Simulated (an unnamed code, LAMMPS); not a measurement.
# Liquid gamma-butyrolactone at 300 K (120 atoms) in motion, part 2 of 2

Wanted: a short trajectory of liquid gamma-butyrolactone at 300 K (120 atoms) with its pair distributions.

unnamed code; Kohn-Sham DFT, PBE+D4, PAW (set soft_2), plane waves.

The cell: 20 O, 40 C and 60 H. The network of contacts between molecules at the start is that of the classical potential that made the cell. The density was typed from a rule of thumb and may lie off the real one at this temperature. The Brillouin zone is sampled at Γ only, in a cell whose shortest periodic width is 11 Å.

So far. Step 3 (Single point at the start): Neighbours are counted within 1.34 Å (H-C), 1.85 Å (C-C), 1.73 Å (C-O).

## (4) Dynamics started at 300 K

Without a thermostat the total energy must stay constant, which tests forces and time step. The time step is 0.5 fs, short enough for the stretching of bonds to hydrogen.

Contents of input.yaml:

```yaml
crystal:
  lattice:
    - [10.81536, 0.0, 0.0]
    - [0.0, 10.81536, 0.0]
    - [0.0, 0.0, 10.81536]
  atoms:
    [... the 120 atom lines of step 3 ...]
kpoints:
  mp_grid: { grid: [1, 1, 1] }
hamiltonian:
  xc: pbe
  dispersion: d4
scf:
  occupations: { method: fixed }
output:
  forces: true
md:
  timestep: 0.5
  n_steps: 480
  ensemble: nve
  temperature: 300
  initial_velocities: maxwell_boltzmann
  seed: 8000
```

Launch:

```console
$ dft run input.yaml --threads 4 --pin off --max-ram 8192MiB --backend cpu --events-out ev --progress --plain --runs-dir out
```

Numbers of over 12 decimals in the logs are rounded to 6 here.

Output:

```text
Warning: md: disabling space-group detection — thermal motion breaks the input geometry's symmetry, so no spatial operation reduces the k-mesh or symmetrises the density; time reversal is kept, so that k and −k are solved as one point where they differ and the mesh holds both, and exact exchange and, on two spinor components, a DFT+U term hold to it where the run has them: [...]
Engine: dft, aarch64-unknown-linux-gnu
Pseudopotentials: kind: paw
Pseudopotential: O, paw, valence charge 6, recommended cutoff 420 eV (normal), O.paw
Pseudopotential: C, paw, valence charge 4, recommended cutoff 420 eV (normal), C.paw
Pseudopotential: H, paw, valence charge 1, recommended cutoff 420 eV (normal), H.paw
[... 5 lines on functional and potentials left out ...]
Crystal: 120 atoms, lattice volume = 1265.094 Å³
Basis set: ecut = 420 eV, 24837 PW (Γ), exchange–correlation on 150×150×150 points (8 copies of the dense FFT grid, shifted against one another)
Bands: 290, of which v1, the nominal top of the filled ones, is band 170 counted from 1 (169 counted from 0)
Symmetry: 1 space group operations
k-points: 1
[... 7 lines on functional and potentials left out ...]
Initial density: superposition of atomic densities (neutral atoms: chi_scale 0, normalization atom), corrected by the library's trained network
Initial wavefunctions: pseudopotential atomic-orbital guess
Functional: x = pbe(κ = 0.804, μ = 0.219515), c = pbe(β = 0.066725)
SCF iter   1: F=—  HF=-22338.510117 eV  |F-HF|=—  |Δ(HF+E_count)|=         —  Δρ=6.32e-3  dr2=4.94e-1  ethr=1.77e-3  ⟨swp⟩=5.0  Hψ=925  notcnv=0  defer=115
preconditioner: auto → Resta (q_TF=auto, 2.192 Å⁻¹)  ε∞=2.3  [insulator: Δε(μ)=4.622 eV  Ē_g=16.597 eV  n_scr=250 (ndim 8)  ℏωp=19.3 eV  f_vac=0.248  ε∞_Penn≈2.3]
SCF iter   2: F=—  HF=-22338.437568 eV  |F-HF|=—  |Δ(HF+E_count)|=   7.25e-2  Δρ=3.51e-3  dr2=1.16e-1  ethr=1.45e-4  ⟨swp⟩=2.0  Hψ=462  notcnv=0  defer=116
SCF iter   3: F=—  HF=-22338.432651 eV  |F-HF|=—  |Δ(HF+E_count)|=   4.92e-3  Δρ=1.66e-3  dr2=3.65e-2  ethr=3.40e-5  ⟨swp⟩=2.0  Hψ=340  notcnv=0  defer=47
automatic band count: iteration 3 solves 219 bands in place of 290: the levels show a gap, and the empty bands left out lie too high to hold charge; the band table lists the bands solved (type scf.n_extra_bands for more)
SCF iter   4: F=—  HF=-22338.432286 eV  |F-HF|=—  |Δ(HF+E_count)|=   3.65e-4  Δρ=4.77e-4  dr2=3.52e-3  ethr=1.07e-5  ⟨swp⟩=3.0  Hψ=340  notcnv=0  defer=47
SCF iter   5: F=—  HF=-22338.432427 eV  |F-HF|=—  |Δ(HF+E_count)|=   1.41e-4  Δρ=2.51e-4  dr2=8.14e-4  ethr=1.04e-6  ⟨swp⟩=2.0  Hψ=394  notcnv=0  defer=47
SCF iter   6: F=—  HF=-22338.432365 eV  |F-HF|=—  |Δ(HF+E_count)|=   6.21e-5  Δρ=9.75e-5  dr2=1.20e-4  ethr=2.39e-7  ⟨swp⟩=2.0  Hψ=349  notcnv=0  defer=44
[...]
md step    19: t =     9.50 fs  T =   361.2 K  F+E_penalty+E_count = -22339.37197799 eV  E_kin = 5.556158 eV  conserved = -22333.81582024 eV  (5 SCF iters, 3 dispersion substeps)
md step    24: t =    12.00 fs  T =   339.3 K  F+E_penalty+E_count = -22339.03530529 eV  E_kin = 5.219789 eV  conserved = -22333.81551587 eV  (4 SCF iters, 3 dispersion substeps)
md step    29: t =    14.50 fs  T =   317.9 K  F+E_penalty+E_count = -22338.70146236 eV  E_kin = 4.889427 eV  conserved = -22333.81203558 eV  (4 SCF iters, 3 dispersion substeps)
md step    34: t =    17.00 fs  T =   340.8 K  F+E_penalty+E_count = -22339.06052060 eV  E_kin = 5.241486 eV  conserved = -22333.81903429 eV  (4 SCF iters, 3 dispersion substeps)
[...]
md step   389: t =   194.50 fs  T =   358.0 K  F+E_penalty+E_count = -22339.32047874 eV  E_kin = 5.506039 eV  conserved = -22333.81443942 eV  (4 SCF iters, 3 dispersion substeps)
md step   394: t =   197.00 fs  T =   352.6 K  F+E_penalty+E_count = -22339.23924497 eV  E_kin = 5.424082 eV  conserved = -22333.81516274 eV  (4 SCF iters, 3 dispersion substeps)
md step   399: t =   199.50 fs  T =   353.0 K  F+E_penalty+E_count = -22339.24480003 eV  E_kin = 5.430189 eV  conserved = -22333.81461129 eV  (5 SCF iters, 3 dispersion substeps)
md step   402: t =   201.00 fs  T =   358.9 K  F+E_penalty+E_count = -22339.33756378 eV  E_kin = 5.521137 eV  conserved = -22333.81642694 eV  (4 SCF iters, 3 dispersion substeps)
[...]
Step cancelled. What follows is not a result of the run: it is the report of the last solve that finished, which converged after 4 SCF iterations.
Free energy (F): -22339.337564 eV
Harris-Foulkes:  -22339.337564 eV  (|F-HF|=7.21e-9)
Internal energy: -22339.337564 eV  (E = F + TS)
E sigma→0 (E₀):  -22339.337564 eV
Fermi energy:    -0.686103 eV
--- Per-component energies (eV) ---
  E_band       = -2721.023479
  E_kinetic    = 7945.625476
  E_local      = -25799.779460  (includes V_loc(G=0)·N_el)
  E_nonlocal   = 2148.183650
  E_hartree    = 9471.709498
  E_xc         = -3916.556438
  E_vxc        = -4929.251287  (∫ρ·V_xc dr)
  E_paw        = -7169.480012  (= ΣΔE_a)
  E_vpaw       = -1029.189059  (= ΣTr[D̂ρ^β])
  E_aug_tail   = -0.032424  (compensation charges beyond the density's cutoff)
  E_ewald      = -5013.156918
  E_disp       = -5.850935  (pairwise vdW)
  E_smearing   = -0.000000  (= −TS)
  E_closure    = 0.000000  (closes the sum)
  Σ components = -22339.337564   (vs F -22339.337564, Δ=0.00e0)
--- Forces (eV/Å), atoms counted from 1 ---
  atom   1  O      1.30968403     0.64600615     0.81340521
  atom   2  C      0.89674957    -0.35222349    -0.98783980
  atom   3  C     -0.22065142    -0.86656304     0.66682269
  atom   4  C      0.96585539    -0.63855889    -1.50071191
  atom   5  C      0.15032788    -0.15185114    -1.61710459
  atom   6  O     -0.54689860     0.65753014     1.10181354
  atom   7  H     -0.19536615     0.13454371    -0.06905009
  atom   8  H     -0.97254805     0.67949821     0.33711221
[...]
atom  13  O     -0.11254942    -0.54423811     0.41464620
  atom  14  C     -2.03494528    -0.04859768    -0.05499863
[...]
atom 119  H      0.28468160    -0.34984411    -1.29767669
  atom 120  H      0.14189717     0.80892356    -0.85881071
  max |Σ_I F_I| component: 1.03e-4 eV/Å
End of that report.
Error: SIGTERM received: cancelled by the caller after 3 completed SCF iterations
```

Run time: 77 min. Hardware: 4 threads of Arm Neoverse N1, shared host; peak memory 1.3 GiB.

The run stopped at its limit before the end that the input asks for; the steps made so far are sound.

The trajectory, sampled:

```csv
time (fs),T (K),potential (meV/atom),conserved (meV/atom)
0.0,300,0.0,0.00
13.5,318,-2.3,0.04
27.0,359,-7.6,0.00
40.0,337,-4.8,0.01
53.5,327,-3.5,0.01
67.0,374,-9.5,0.01
80.5,323,-2.9,0.02
94.0,330,-3.9,0.02
107.0,351,-6.6,0.00
120.5,400,-12.9,-0.02
134.0,316,-2.1,0.02
147.5,326,-3.3,0.01
161.0,364,-8.2,0.02
174.0,382,-10.5,-0.01
187.5,368,-8.7,0.01
201.0,359,-7.6,0.00
```

Mean square displacement from the first frame to the last: O 0.53 Å², C 0.53 Å², H 1.3 Å².

Mean square displacement against time lag:

```
time lag (fs)   C (Å²)  H (Å²)   O (Å²)
          0.5   2.0e-5  1.9e-4   1.7e-5
          4.5  0.00156  0.0125  0.00137
          8.5  0.00489  0.0318  0.00454
         13.0  0.00955  0.0533  0.00954
         21.0   0.0172  0.0706   0.0199
         25.5   0.0213  0.0807   0.0259
         29.5   0.0251  0.0957   0.0314
         33.5   0.0295   0.114   0.0372
         38.0   0.0355   0.140   0.0443
         42.0   0.0416   0.157   0.0512
         46.0   0.0483   0.175   0.0586
         54.5   0.0634   0.223   0.0754
         58.5   0.0711   0.250   0.0838
         63.0   0.0804   0.279   0.0939
         67.0   0.0894   0.301    0.103
         71.0   0.0991   0.327    0.114
         75.5    0.111   0.356    0.126
         79.5    0.122   0.385    0.138
         88.0    0.146   0.452    0.165
         92.0    0.158   0.485    0.178
         96.0    0.169   0.516    0.190
        100.5    0.181   0.547    0.204
```

The drift taken off is the plain mean over atoms, not the centre of mass, so with hydrogen in the cell the heavy atoms' values at short lags are too large.

Over the second half of 201 fs the temperature averages 352 K with swings of 23 K r.m.s. The conserved energy stays within 0.04 meV/atom. From first frame to last H has the largest mean square displacement, 1.3 Å² at the end; the farthest move is 2.38 Å. The mean temperature of 352 K lies well off the 300 K of the input: without a thermostat, the energy that the start releases heats the cell. The run spans 0.20 ps, too short for its means to be equilibrium values.

## (5) Local order late in the run

The g(r) is a mean over the second half; what follows it is taken at the last frame.

Bonds before and after, by the cutoffs listed below:

```
pair  bonds before  bonds after  mean before (Å)  mean after (Å)  spread before (Å)  spread after (Å)
 H-C            60           60            1.098           1.103              0.024             0.028
 C-C            30           30            1.492           1.538              0.029             0.046
 C-O            30           30            1.337           1.350              0.086             0.126
```

Density 1.13 g/cm³, 10.54 Å³ an atom.

Mean of 14 frames. Pair distribution functions g(r), in bins of 0.2 Å:

| r (Å) | total | H-H | H-C | H-O | C-C | C-O | O-O |
| --- | --- | --- | --- | --- | --- | --- | --- |
| 1.00 | 1.88 | 0.00 | 5.65 | 0.00 | 0.00 | 0.00 | 0.00 |
| 1.20 | 2.08 | 0.00 | 4.79 | 0.00 | 0.00 | 4.37 | 0.00 |
| 1.40 | 0.85 | 0.00 | 0.00 | 0.00 | 2.07 | 5.59 | 0.00 |
| 1.60 | 0.80 | 0.27 | 0.00 | 0.00 | 6.02 | 0.62 | 0.00 |
| 1.80 | 0.60 | 2.40 | 0.00 | 0.00 | 0.00 | 0.00 | 0.00 |
| 2.00 | 0.45 | 0.23 | 0.51 | 1.36 | 0.00 | 0.00 | 0.00 |
| 2.20 | 1.71 | 0.71 | 3.66 | 0.85 | 0.46 | 0.09 | 4.10 |
| 2.40 | 1.24 | 1.54 | 0.26 | 0.67 | 2.87 | 2.84 | 0.88 |
| 2.60 | 0.56 | 1.03 | 0.24 | 1.12 | 0.03 | 0.33 | 0.00 |
| 2.80 | 0.80 | 1.01 | 0.73 | 1.79 | 0.00 | 0.01 | 0.00 |
| 3.00 | 0.99 | 1.33 | 1.01 | 1.75 | 0.00 | 0.17 | 0.17 |
| 3.20 | 0.93 | 0.89 | 1.09 | 1.47 | 0.02 | 0.65 | 0.84 |
| 3.40 | 0.96 | 0.76 | 1.08 | 1.09 | 0.30 | 1.59 | 0.83 |
| 3.60 | 0.85 | 0.70 | 0.81 | 0.77 | 0.62 | 1.76 | 0.45 |
| 3.80 | 0.91 | 0.85 | 0.90 | 1.00 | 0.79 | 1.08 | 0.61 |
| 4.00 | 0.96 | 1.04 | 0.84 | 1.19 | 0.89 | 0.90 | 0.68 |
| 4.20 | 0.93 | 0.82 | 0.86 | 1.20 | 0.98 | 0.96 | 0.77 |
| 4.40 | 0.93 | 0.81 | 0.87 | 1.05 | 1.19 | 0.94 | 0.86 |
| 4.60 | 0.94 | 0.90 | 0.91 | 0.95 | 1.14 | 0.95 | 0.98 |
| 4.80 | 1.06 | 0.98 | 1.06 | 1.02 | 1.17 | 1.13 | 1.23 |
| 5.00 | 1.06 | 1.02 | 1.10 | 0.99 | 1.15 | 0.98 | 1.35 |
| 5.20 | 1.02 | 1.04 | 1.04 | 0.85 | 1.19 | 0.96 | 0.98 |

Bonds by pair of elements; cutoffs follow the first minimum of g(r), held within bounds set by covalent radii, and pairs that aren't listed don't count as bonded:

```csv
pair A-B,cutoff (Å),bonds,mean length (Å),spread (Å),shortest (Å),B about A,A about B
H-C,1.34,60,1.10,0.028,1.05,1,1.5
C-C,1.85,30,1.54,0.046,1.45,1.5,1.5
C-O,1.73,30,1.35,0.126,1.19,0.75,1.5
```

How many atoms have how many bonded neighbours:

```csv
element,mean,1,2,3,4
C,3.75,0,0,10,30
H,1,60,0,0,0
O,1.5,10,10,0,0
```

Bond angles, per cent of each kind in bins of 5°:

```csv
angle (°),C-C-H,H-C-H,C-C-O,H-C-O,C-C-C
95–100,0.0,6.7,3.3,5.0,15.0
100–105,6.0,10.0,20.0,30.0,60.0
105–110,32.0,53.3,16.7,50.0,25.0
110–115,38.0,20.0,23.3,10.0,0.0
115–120,19.0,10.0,3.3,5.0,0.0
120–125,5.0,0.0,16.7,0.0,0.0
125–130,0.0,0.0,16.7,0.0,0.0
```

Bond angles (no mean is given where the spread exceeds 20°):

```csv
angle,count,mean (°),spread (°)
C-C-H,100,112,4.8
H-C-H,30,108,4.4
C-C-O,30,114,9.2
H-C-O,20,107,3.7
C-C-C,20,103,2.9
```

Bond length by coordination (bonds to H left out):

```
element  coordination  atoms  mean bond length (Å)
      C             3     10                  1.35
      C             4     30                  1.54
      O             1     10                  1.21
      O             2     10                  1.42
```

Rings of the network by King's shortest-path rule, up to 12 atoms, one path for each pair of neighbours; H, halogens, alkali and alkaline-earth atoms are left out, and the last column divides by all other atoms, bonded or not:

```csv
ring size (atoms),rings,per network atom
5,10,0.167
```

Counting bonds as in the table, 75 % of C atoms have 4, all H atoms have 1 and 50 % of O atoms have 1 and as many 2 bonded neighbours. The C-C-H angle averages 112° with a spread of 5°. All rings counted have 5 atoms.

## (6) What came out

| Quantity | Value |
| --- | --- |
| mean temperature, second half | 352.1 K |
| temperature swing, second half | 23.34 K |
| slope of the conserved energy against time, by least squares | 0.0049 meV/atom/ps |
| wall time of the 2 DFT runs | 77 min |

What this shows: Over the second half of 201 fs the temperature averages 352 K with swings of 23 K r.m.s. The conserved energy stays within 0.04 meV/atom. The mean temperature of 352 K lies well off the 300 K of the input: without a thermostat, the energy that the start releases heats the cell. The run spans 0.20 ps, too short for its means to be equilibrium values. Counting bonds as in the table, 75 % of C atoms have 4, all H atoms have 1 and 50 % of O atoms have 1 and as many 2 bonded neighbours.

Caveats: The force components of 0.96 eV/Å r.m.s. hold both thermal displacement and the mismatch between the potential that made the cell and DFT, above all in bond lengths inside molecules. The network of contacts between molecules at the start is that of the classical potential that made the cell; DFT moved the atoms only locally, and no bond changed.

[Logs are printed without paths, hosts, clocks, repeated set-up lines and the standing remarks that a program may print on its own settings, such as how far it seeks lower states.]

[Hosts, paths, dates, database ids (printed as entryN), source tags and the programs' standing remarks are cut or masked in the printed files.]
